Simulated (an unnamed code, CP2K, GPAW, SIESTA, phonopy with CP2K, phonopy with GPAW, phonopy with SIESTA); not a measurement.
## YTi (Pm-3m): frozen phonons in the unit cell

Aim: the zone-centre modes of YTi (Pm-3m) from the forces on displaced atoms, in more than one program.

Calculated with the unnamed code; DFT PBEsol, scalar-relativistic, plane waves, PAW (first level).

The structure was built from a prototype and need not be the compound's stable phase.

## 1. The structure

Symmetry: Pm-3m, No. 221, cubic system. Conventional cell: a = 3.634 Å, b = 3.634 Å, c = 3.634 Å, α = 90.00°, β = 90.00°, γ = 90.00°. Ti has 8 Y at 3.15 Å nearest. Nearest to Y lie 8 Ti at 3.15 Å. Farther neighbours are not listed.

## 2. A probe with smearing

A cheap run with smearing and empty bands tells whether the crystal has a gap, which sets the smearing width and the k meshes later on.

input.yaml reads:

```yaml
crystal:
  lattice:
    - [3.63361013, 0.0, 0.0]
    - [0.0, 3.63361013, 0.0]
    - [0.0, 0.0, 3.63361013]
  atoms:
    - { symbol: Ti, position: [0.0, 0.0, 0.0] }
    - { symbol: "Y", position: [0.5, 0.5, 0.5] }
kpoints:
  mp_grid: { grid: [6, 6, 6] }
hamiltonian:
  xc: pbesol
scf:
  occupations: { method: gaussian, width: 0.1 }
output:
  forces: true
  stress: true
  eigenvalues: true
```

Command:

```console
$ dft run input.yaml --threads 2 --pin off --max-ram 5120MiB --backend cpu --events-out ev --progress --plain --runs-dir out
```

Numbers of over 12 decimals in the logs are rounded to 6 here.

Output:

```text
Engine: dft, aarch64-unknown-linux-gnu
Pseudopotentials: kind: paw
Pseudopotential: Ti, paw, valence charge 12, recommended cutoff 420 eV (normal), Ti.paw
Pseudopotential: Y, paw, valence charge 11, recommended cutoff 420 eV (normal), Y.paw
Functional definition: PBEsol
  exchange = pbesol_x
  correlation = pbesol_c
Crystal: 2 atoms, lattice volume = 47.975 Å³
Basis set: ecut = 420 eV, 925 PW (Γ), exchange–correlation on 50×50×50 points (8 copies of the dense FFT grid, shifted against one another)
Bands: 16, of which v1, the nominal top of the filled ones, is band 12 counted from 1 (11 counted from 0)
Symmetry: 48 space group operations
Space group: Pm-3m (ITA 221), of the structure as read, at distance tolerance 3.6e-5 Å
k-points: 20 of 216
Non-local potential: Ti, projectors of the file, l = 0: 3, l = 1: 2, l = 2: 3, l = 3: 1
Non-local potential: Y, projectors of the file, l = 0: 3, l = 1: 2, l = 2: 2, l = 3: 1
[...]
E_ewald      = -1909.316748
  E_core_change = 0.288157  (= ΣΔE_core)
  E_smearing   = -0.031049  (= −TS)
  E_closure    = -0.000000  (closes the sum)
  Σ components = -6268.175073   (vs F -6268.175073, Δ=0.00e0)
--- Forces (eV/Å), atoms counted from 1 ---
  atom   1  Ti    -0.00000000     0.00000000    -0.00000000
  atom   2  Y      0.00000000     0.00000000     0.00000000
  max |Σ_I F_I| component: 3.35e-30 eV/Å
--- Stress (GPa, compression-positive) ---
       -2.740225       0.000000       0.000000
       -0.000000      -2.740225       0.000000
        0.000000       0.000000      -2.740225
  P = ⅓ Tr σ = -2.7402 GPa (-27.402 kbar)
--- Band table (eV; the first three rows and the last of 20) ---
  k-point 0: bands = [... 8 lower, 5.8527, 9.3322, 9.3322, 11.9904, 11.9904, 11.9904, 14.1057, 14.1057]
  k-point 1: bands = [... 8 lower, 6.2770, 9.5442, 9.5607, 11.9403, 11.9403, 12.0950, 13.6888, 14.1615]
  k-point 2: bands = [... 8 lower, 7.4055, 9.7000, 10.2062, 11.8827, 11.8827, 12.3327, 12.6765, 13.7155]
  k-point 19: bands = [... 8 lower, 10.4268, 10.4268, 10.4268, 10.9315, 10.9315, 10.9315, 13.0823, 13.0823]
[key lines of the parts left out:]
SCF converged after 6 iterations
Free energy (F): -6268.175073 eV
Fermi energy:    11.041769 eV
```

Elapsed: 0.81 s, on 2 threads of Arm Neoverse V1, shared host; peak memory 0.3 GiB; 1.5 s of CPU time.

Worked out from the results:

* pressure: -2.740 GPa
* volume per atom: 23.99 Å³
* gap on the k-mesh: 0 eV

No gap opens on this mesh, so smearing is kept; the start stands at -2.7 GPa.

## 3. Relaxing the cell and atoms

Harmonic phonons need atoms free of forces, and the cell at zero pressure is wanted, so the reference level first brings cell and atoms to rest.

input.yaml, as its differences from that of step 2:

```diff
@@ -9,3 +9,3 @@
 kpoints:
-  mp_grid: { grid: [6, 6, 6] }
+  mp_grid: { grid: [10, 10, 10] }
 hamiltonian:
@@ -18 +18,6 @@
   eigenvalues: true
+relax:
+  adjacent_minimum: "off"
+  f_tol: 0.005
+  max_steps: 80
+  cell: { stress_tol: 0.05 }
```

Output:

```text
[...]
Crystal: 2 atoms, lattice volume = 47.975 Å³
Basis set: ecut = 420 eV, 925 PW (Γ), exchange–correlation on 50×50×50 points (8 copies of the dense FFT grid, shifted against one another)
Bands: 16, of which v1, the nominal top of the filled ones, is band 12 counted from 1 (11 counted from 0)
Symmetry: 48 space group operations
[...]
k-points: 56 of 1000
[...]
SCF iter   1: F=—  HF=-6268.190024 eV  |F-HF|=—  |Δ(HF+E_count)|=         —  Δρ=4.21e-3  dr2=7.89e-3  ethr=1.77e-3  ⟨swp⟩=4.7  Hψ=3868  notcnv=0
[...]
SCF iter   6: F=-6268.188764 eV  HF=-6268.188764 eV  |F-HF|=9.43e-10  |Δ(HF+E_count)|=   6.65e-9  Δρ=1.97e-6  dr2=1.46e-9  ethr=1.71e-10  ⟨swp⟩=2.8  Hψ=3303  notcnv=0
SCF 1 converged in 6 iterations: F = -6268.188764 eV  dr2 = 1.46e-9
[...]
relax step   1: F+E_penalty+E_count = -6268.18876434 eV  Δ(F+E_penalty+E_count) = +0.000e0 eV  max|allowed force component| = 1.265e-29 eV/Å  Δτ_max = 0.0000 Å  P = -2.826 GPa  Ω = 47.975 Å³  (6 SCF iters, dr2 threshold 1.00e-7 eV, accepted)
[...]
relax step   2: F+E_penalty+E_count = -6268.20887377 eV  Δ(F+E_penalty+E_count) = -2.011e-2 eV  max|allowed force component| = 1.298e-30 eV/Å  Δτ_max = 0.0000 Å  P = +0.867 GPa  Ω = 44.966 Å³  energy of the carried Pulay correction = +9.548e-5 eV  (6 SCF iters, dr2 threshold 2.00e-7 eV, accepted)
[...]
relax step   4: F+E_penalty+E_count = -6268.21046649 eV  Δ(F+E_penalty+E_count) = +7.931e-5 eV  max|allowed force component| = 1.972e-30 eV/Å  Δτ_max = 0.0000 Å  P = -0.048 GPa  Ω = 45.638 Å³  stress off target by 4.78e-2 GPa  SCF on the basis re-selected at this cell (its energy is not comparable with the rows above)  (6 SCF iters)
basis re-selected at this cell: Δ(F+E_penalty+E_count) = +7.931e-5 eV, ΔP = +0.002 GPa vs the last step (what re-selecting the basis moved, of the pressure what is left beyond the Pulay correction that the steps carried, after the strain that the cell walked since its last selection, with what the two solves' SCF thresholds leave and, on support functions, any second-order correction that the steps lacked; it is no measure of the basis error at this ecutwfc). The dense FFT grid was sized anew with the basis: this SCF ran on 24×24×24 points, the steps before it on 25×25×25, so part of this shift can come from that change (see relax.cell in the input reference). [rest of the remark cut]
SCF converged after 6 iterations
Free energy (F): -6268.210466 eV
[...]
Internal energy: -6268.187667 eV  (E = F + TS)
E sigma→0 (E₀):  -6268.199067 eV
Entropy (-TS):   -0.022799 eV (-11.400 meV/atom)
Fermi energy:    11.745484 eV
[...]
--- Stress (GPa, compression-positive) ---
       -0.047782      -0.000000       0.000000
       -0.000000      -0.047782       0.000000
        0.000000       0.000000      -0.047782
  P = ⅓ Tr σ = -0.0478 GPa (-0.478 kbar)
--- Band table (eV; the first three rows and the last of 56) ---
  k-point 0: bands = [... 8 lower, 6.4523, 9.8588, 9.8588, 12.7172, 12.7172, 12.7172, 14.9310, 14.9310]
  k-point 1: bands = [... 8 lower, 6.6167, 9.9460, 9.9563, 12.6959, 12.6959, 12.7593, 14.7608, 14.9735]
  k-point 2: bands = [... 8 lower, 7.0870, 10.1865, 10.2033, 12.6494, 12.6494, 12.8756, 14.2897, 15.0000]
  k-point 55: bands = [... 8 lower, 11.0528, 11.0528, 11.0528, 11.6517, 11.6517, 11.6517, 13.9003, 13.9003]
--- Relaxed structure (3 steps of the walk, 3 accepted, 1 SCFs on fresh bases) ---
  F+E_penalty+E_count = -6268.21046649 eV   max|allowed force component| = 1.972e-30 eV/Å   (the final SCF, on the basis selected at the relaxed cell)
  cell:  # Å, volume = 45.6381 Å³
    - [3.573627, 0, 0]
    - [0, 3.573627, 0]
    - [0, 0, 3.573627]
  atoms:
    - { symbol: Ti, position: [0, 0, 0] }
    - { symbol: Y, position: [0.5, 0.5, 0.5] }
```

It took 5.4 s on 2 threads; peak memory 0.36 GiB; 10 s of CPU time.

Step by step:

| step | energy less that of the first step (eV) | largest force component (eV/Å) | pressure (GPa) | volume (Å³) |
| --- | --- | --- | --- | --- |
| 1 | 0.0000 | 0.0000 | -2.83 | 47.97 |
| 2 | -0.0201 | 0.0000 | 0.87 | 44.97 |
| 3 | -0.0218 | 0.0000 | -0.05 | 45.64 |
| 4* | -0.0217 | 0.0000 | -0.05 | 45.64 |

Relaxation steps marked * repeat the geometry before them on a plane-wave basis chosen anew for their cell, so energy and pressure can jump there.

Forces are held to the 48 operations that the run works with; a distortion that breaks them can't arise in this run.

| conventional cell, symmetrised | before | after | change |
| --- | --- | --- | --- |
| a (Å) | 3.634 | 3.574 | -1.7 % |
| b (Å) | 3.634 | 3.574 | -1.7 % |
| c (Å) | 3.634 | 3.574 | -1.7 % |
| volume (Å³/atom) | 23.99 | 22.82 | -4.9 % |

The relaxed structure:

```xyz
2
Lattice="3.5736 0.0000 0.0000 0.0000 3.5736 0.0000 0.0000 0.0000 3.5736" Properties=species:S:1:pos:R:3 pbc="T T T"
Ti    0.0000    0.0000    0.0000
Y     1.7868    1.7868    1.7868
```

Numbers from this step:

| Item | Value |
| --- | --- |
| pressure | -0.04778 GPa |
| volume per atom | 22.82 Å³ |

## 4. Tight relaxation

Linear response wants forces and stress near zero, so the relaxation is tightened. Mesh or smearing change with it, which can move the cell a little.

input.yaml, the sections that differ from step 3:

```yaml
crystal:
  lattice:
    - [3.5736273297, 0.0, 0.0]
    - [0.0, 3.5736273297, 0.0]
    - [0.0, 0.0, 3.5736273297]
  atoms:
    - { symbol: Ti, position: [0.0, 0.0, 0.0] }
    - { symbol: "Y", position: [0.5, 0.5, 0.5] }
scf:
  occupations: { method: methfessel_paxton, width: 0.15 }
relax:
  adjacent_minimum: "off"
  f_tol: 0.001
  max_steps: 60
  cell: { stress_tol: 0.01 }
# kpoints, hamiltonian, output: as in step 3
```

Output:

```text
[...]
Crystal: 2 atoms, lattice volume = 45.638 Å³
Basis set: ecut = 420 eV, 895 PW (Γ), exchange–correlation on 48×48×48 points (8 copies of the dense FFT grid, shifted against one another)
Bands: 16, of which v1, the nominal top of the filled ones, is band 12 counted from 1 (11 counted from 0)
Symmetry: 48 space group operations
[...]
k-points: 56 of 1000
[...]
SCF iter   1: F=—  HF=-6268.200017 eV  |F-HF|=—  |Δ(HF+E_count)|=         —  Δρ=4.77e-3  dr2=1.14e-2  ethr=1.77e-3  ⟨swp⟩=4.7  Hψ=3886  notcnv=0
[...]
SCF iter   5: F=-6268.198161 eV  HF=-6268.198161 eV  |F-HF|=3.72e-8  |Δ(HF+E_count)|=   1.94e-7  S|Δr|=    0.00e0  Δρ=1.68e-5  dr2=4.50e-8  ethr=4.35e-10  ⟨swp⟩=5.7  Hψ=3853  notcnv=0
SCF 1 converged in 5 iterations: F = -6268.198161 eV  dr2 = 4.50e-8
[...]
relax step   1: F+E_penalty+E_count = -6268.19816070 eV  Δ(F+E_penalty+E_count) = +0.000e0 eV  max|allowed force component| = 5.752e-30 eV/Å  Δτ_max = 0.0000 Å  P = -0.147 GPa  Ω = 45.638 Å³  (5 SCF iters, dr2 threshold 1.00e-7 eV, accepted)
[...]
relax step   2: F+E_penalty+E_count = -6268.19821022 eV  Δ(F+E_penalty+E_count) = -4.951e-5 eV  max|allowed force component| = 1.841e-29 eV/Å  Δτ_max = 0.0000 Å  P = +0.052 GPa  Ω = 45.488 Å³  energy of the carried Pulay correction = +4.935e-6 eV  (3 SCF iters, dr2 threshold 5.38e-8 eV, accepted)
[...]
relax step   4: F+E_penalty+E_count = -6268.19820899 eV  Δ(F+E_penalty+E_count) = +6.217e-6 eV  max|allowed force component| = 3.188e-30 eV/Å  Δτ_max = 0.0000 Å  P = -0.000 GPa  Ω = 45.527 Å³  stress off target by 1.09e-4 GPa  SCF on the basis re-selected at this cell (its energy is not comparable with the rows above)  (4 SCF iters)
[...]
SCF converged after 4 iterations
Stability not checked: this state was not tested for a lower state beside it, because cold or Methfessel-Paxton smearing, or corrected tetrahedra, fill the levels in a way that the test cannot read (fill_not_monotonic; see scf.lower_state_search)
Free energy (F): -6268.198209 eV
[...]
Internal energy: -6268.200046 eV  (E = F + TS)
E sigma→0 (E₀):  -6268.198668 eV
Entropy (-TS):   0.001837 eV (0.919 meV/atom)
Fermi energy:    11.781025 eV
[...]
--- Stress (GPa, compression-positive) ---
       -0.000109      -0.000000       0.000000
       -0.000000      -0.000109       0.000000
        0.000000       0.000000      -0.000109
  P = ⅓ Tr σ = -0.0001 GPa (-0.001 kbar)
--- Band table (eV; the first three rows and the last of 56) ---
  k-point 0: bands = [... 8 lower, 6.4825, 9.8846, 9.8846, 12.7524, 12.7524, 12.7524, 14.9715, 14.9715]
  k-point 1: bands = [... 8 lower, 6.6473, 9.9720, 9.9828, 12.7310, 12.7310, 12.7945, 14.8006, 15.0143]
  k-point 2: bands = [... 8 lower, 7.1187, 10.2148, 10.2299, 12.6845, 12.6845, 12.9112, 14.3276, 15.0420]
  k-point 55: bands = [... 8 lower, 11.0840, 11.0840, 11.0840, 11.6869, 11.6869, 11.6869, 13.9396, 13.9396]
--- Relaxed structure (3 steps of the walk, 3 accepted, 1 SCFs on fresh bases) ---
[...]
cell:  # Å, volume = 45.5275 Å³
    - [3.570737, 0, 0]
    - [0, 3.570737, 0.0]
    - [0, 0.0, 3.570737]
  atoms:
    - { symbol: Ti, position: [0, 0, 0] }
    - { symbol: Y, position: [0.5, 0.5, 0.5] }
```

Run time: 4.2 s. Hardware: 2 threads; peak memory 0.36 GiB; 8.1 s of CPU time.

Little changed from the start: no atom moved by 0.005 Å and no cell edge by 0.1 %.

Worked out from the results:

- pressure: -1.09e-4 GPa
- volume per atom: 22.76 Å³

The pressure is down to 1.1e-4 GPa, small enough for phonons.

## 5. Reference phonons by linear response

Linear response needs no supercell and no finite shift, so it serves as the reference.

input.yaml reads:

```yaml
crystal:
  lattice:
    - [3.5707374233, 0.0, 0.0]
    - [0.0, 3.5707374233, 0.0]
    - [0.0, 0.0, 3.5707374233]
  atoms:
    - { symbol: Ti, position: [0.0, 0.0, 0.0] }
    - { symbol: "Y", position: [0.5, 0.5, 0.5] }
kpoints:
  mp_grid: { grid: [10, 10, 10] }
hamiltonian:
  xc: pbesol
scf:
  occupations: { method: fermi_dirac, width: 0.1 }
output:
  eigenvalues: true
phonons:
  method: dfpt
```

Output:

```text
[...]
Crystal: 2 atoms, lattice volume = 45.527 Å³
Basis set: ecut = 420 eV, 895 PW (Γ), exchange–correlation on 48×48×48 points (8 copies of the dense FFT grid, shifted against one another)
Bands: 16, of which v1, the nominal top of the filled ones, is band 12 counted from 1 (11 counted from 0)
Symmetry: 48 space group operations
k-points: 126 of 1000 (irreducible under 8 space group operations, time reversal used)
[...]
SCF iter   1: F=—  HF=-6268.278516 eV  |F-HF|=—  |Δ(HF+E_count)|=         —  Δρ=4.54e-3  dr2=1.25e-2  ethr=1.77e-3  ⟨swp⟩=4.7  Hψ=8659  notcnv=0
[...]
SCF iter   7: F=-6268.276526 eV  HF=-6268.276526 eV  |F-HF|=2.73e-12  |Δ(HF+E_count)|=  2.67e-10  Δρ=1.48e-7  dr2=5.93e-12  ethr=1.00e-12  ⟨swp⟩=3.9  Hψ=10276  notcnv=0
[...]
SCF 1 converged in 7 iterations: F = -6268.276526 eV  dr2 = 5.93e-12
[...]
DFPT response loops at Γ: preconditioner auto → Kerker (q_TF=auto, 2.435 Å⁻¹) (partly filled bands, converged f_vac=0.000); β = 1.00, the filter's whole step (`scf.mixing.beta` (0.50) is not read by the response loops under this deck's `scf.mixing.preconditioner`; to damp them name `kerker` or `kerker_dos`, under which they read `scf.mixing.beta`, and type it under 1.00, their step now; both keys bind the ground state too); Broyden in place of MSR1
SCF converged after 7 iterations
Free energy (F): -6268.276526 eV
[...]
Internal energy: -6268.121294 eV  (E = F + TS)
E sigma→0 (E₀):  -6268.198910 eV
Entropy (-TS):   -0.155233 eV (-77.616 meV/atom)
Fermi energy:    11.765637 eV
[...]
--- Band table (eV; the first three rows and the last of 126) ---
  k-point 0: bands = [... 8 lower, 6.4824, 9.8858, 9.8858, 12.7566, 12.7566, 12.7566, 14.9738, 14.9738]
  k-point 1: bands = [... 8 lower, 6.6472, 9.9732, 9.9839, 12.7352, 12.7352, 12.7989, 14.8027, 15.0167]
  k-point 2: bands = [... 8 lower, 7.1186, 10.2159, 10.2312, 12.6887, 12.6887, 12.9158, 14.3292, 15.0450]
  k-point 125: bands = [... 8 lower, 11.0836, 11.0836, 11.0836, 11.6902, 11.6902, 11.6902, 13.9459, 13.9459]
--- Phonons (Γ-DFPT): 2 representative perturbations + reference, on 126 of 1000 k-points (Σ response iterations 6) ---
  k mesh reduced under 8 symmetry operations, with k and −k counted as one. Each operation leaves every solved perturbation unchanged. A smaller set is not used because it would not reduce the number of displacements times k-points to solve
  ASR residual: 9.971e-4 → 0.000e0 eV/Å²; symmetrization residual: 2.351e-6 eV/Å²
  ASR residual per site (eV/Å²): 9.97e-4 1.19e-4
  Γ frequencies (cm⁻¹): 0.00 0.00 0.00 199.23 199.23 199.23
  non-analytic LO–TO correction: not included (Born effective charges unavailable; polar crystals: no LO–TO splitting at Γ)
```

Elapsed: 11 s, on 2 threads; peak memory 0.59 GiB; 22 s of CPU time.

Numbers from this step:

| Property | Result |
| --- | --- |
| sum-rule residual before enforcement | 9.97e-4 eV/Å² |
| highest optical zone-centre mode (no LO-TO term) | 199.2 cm⁻¹ |
| lowest optical zone-centre mode | 199.2 cm⁻¹ |

No LO-TO term; unit eigenvectors of the mass-weighted matrix. The modes at Γ (shares of kinetic energy by element, %):

| mode | frequency (cm⁻¹) | symmetry | Ti % | Y % |
| --- | --- | --- | --- | --- |
| 1 | 0.0 | T1u | 35 | 65 |
| 2 | 0.0 | T1u | 35 | 65 |
| 3 | 0.0 | T1u | 35 | 65 |
| 4 | 199.2 | T1u | 65 | 35 |
| 5 | 199.2 | T1u | 65 | 35 |
| 6 | 199.2 | T1u | 65 | 35 |

Displacements in mode 4 (199.2 cm⁻¹), the largest set to 1:
```
Ti1  0.00  1.00 -0.96
Y2   0.00 -0.54  0.51
```

The lowest optical mode at Γ lies at 199 cm⁻¹.

## 6. The level's own cell, GPAW LDA

A level has its own equilibrium cell, which is sought here; levels that aren't relaxed below take the first one's cell. Plane waves don't move with the atoms and converge with the cutoff; the PAW setups add fixed atomic parts.

This step: DFT LDA, scalar-relativistic, plane waves, GPAW PAW setups (GPAW 26.7.0).

relax.py reads:

```python
import os
import numpy as np
from ase.io import read, write
from gpaw import GPAW, PW, FermiDirac
from ase.constraints import FixSymmetry
from ase.optimize import BFGS
from ase.filters import FrechetCellFilter

def calculator(label):
    return GPAW(mode=PW(400), xc='LDA', kpts={'size': (10, 10, 10), 'gamma': True}, occupations=FermiDirac(0.1),
                convergence={'forces': 1e-4, 'density': 1e-7}, maxiter=200, txt=label + '.txt')

atoms = read('POSCAR')
atoms.set_constraint(FixSymmetry(atoms, symprec=1e-3))
atoms.calc = calculator('relax')
opt = BFGS(FrechetCellFilter(atoms), trajectory='relax.traj')
if not opt.run(fmax=0.002, steps=80):
    raise RuntimeError('relaxation not converged')
print('cell', atoms.cell.cellpar().round(4), 'volume per atom', round(atoms.get_volume() / len(atoms), 4))
```

POSCAR reads:

```
Ti Y 
 1.0000000000000000
     3.5707374232790259    0.0000000000000000    0.0000000000000000
     0.0000000000000000    3.5707374232790259    0.0000000000000000
     0.0000000000000000    0.0000000000000000    3.5707374232790259
 Ti  Y  
   1   1
Direct
 -0.0000000000000000  0.0000000000000000  0.0000000000000000
  0.5000000000000000  0.5000000000000000  0.5000000000000000
```

Command:

```console
$ mpirun -n 2 gpaw python relax.py
```

Output:

```text
[clock times left out]
Step          Energy          fmax
BFGS:    0      -11.948730        0.469093
BFGS:    1      -11.954270        0.384170
BFGS:    2      -11.957510        0.011365
BFGS:    3      -11.957989        0.000181
cell [ 3.5068  3.5068  3.5068 90.     90.     90.    ] volume per atom 21.5624
cell [ 3.5068  3.5068  3.5068 90.     90.     90.    ] volume per atom 21.5624
```

Relaxation path:

| step | energy less that of the first step (eV) | volume (Å³) |
| --- | --- | --- |
| 1 | 0.0000 | 45.53 |
| 2 | -0.0055 | 45.07 |
| 3 | -0.0088 | 43.07 |
| 4 | -0.0093 | 43.12 |

| conventional cell, symmetrised | before | after | change |
| --- | --- | --- | --- |
| a (Å) | 3.571 | 3.507 | -1.8 % |
| b (Å) | 3.571 | 3.507 | -1.8 % |
| c (Å) | 3.571 | 3.507 | -1.8 % |
| volume (Å³/atom) | 22.76 | 21.56 | -5.3 % |

The relaxed structure:

```cif
data_structure
_symmetry_space_group_name_H-M 'P 1'
_symmetry_Int_Tables_number 1
_cell_length_a 3.5068
_cell_length_b 3.5068
_cell_length_c 3.5068
_cell_angle_alpha 90.000
_cell_angle_beta 90.000
_cell_angle_gamma 90.000
_cell_volume 43.12
loop_
_atom_site_label
_atom_site_type_symbol
_atom_site_fract_x
_atom_site_fract_y
_atom_site_fract_z
_atom_site_occupancy
Ti1 Ti 0.00000 0.00000 0.00000 1
Y2 Y 0.50000 0.50000 0.50000 1
```

Numbers from this step:

* volume per atom: 21.56 Å³

Its volume is 5.3 % below that of the first level.

(Part 1 of 3 ends here.)

[Host names and launcher messages were left out of these logs when they were recorded.]

[Logs are printed without paths, hosts, clocks, repeated set-up lines and the standing remarks that a program may print on its own settings, such as how far it seeks lower states.]

[Hosts, paths, dates, database ids (printed as entryN), source tags and the programs' standing remarks are cut or masked in the printed files.]
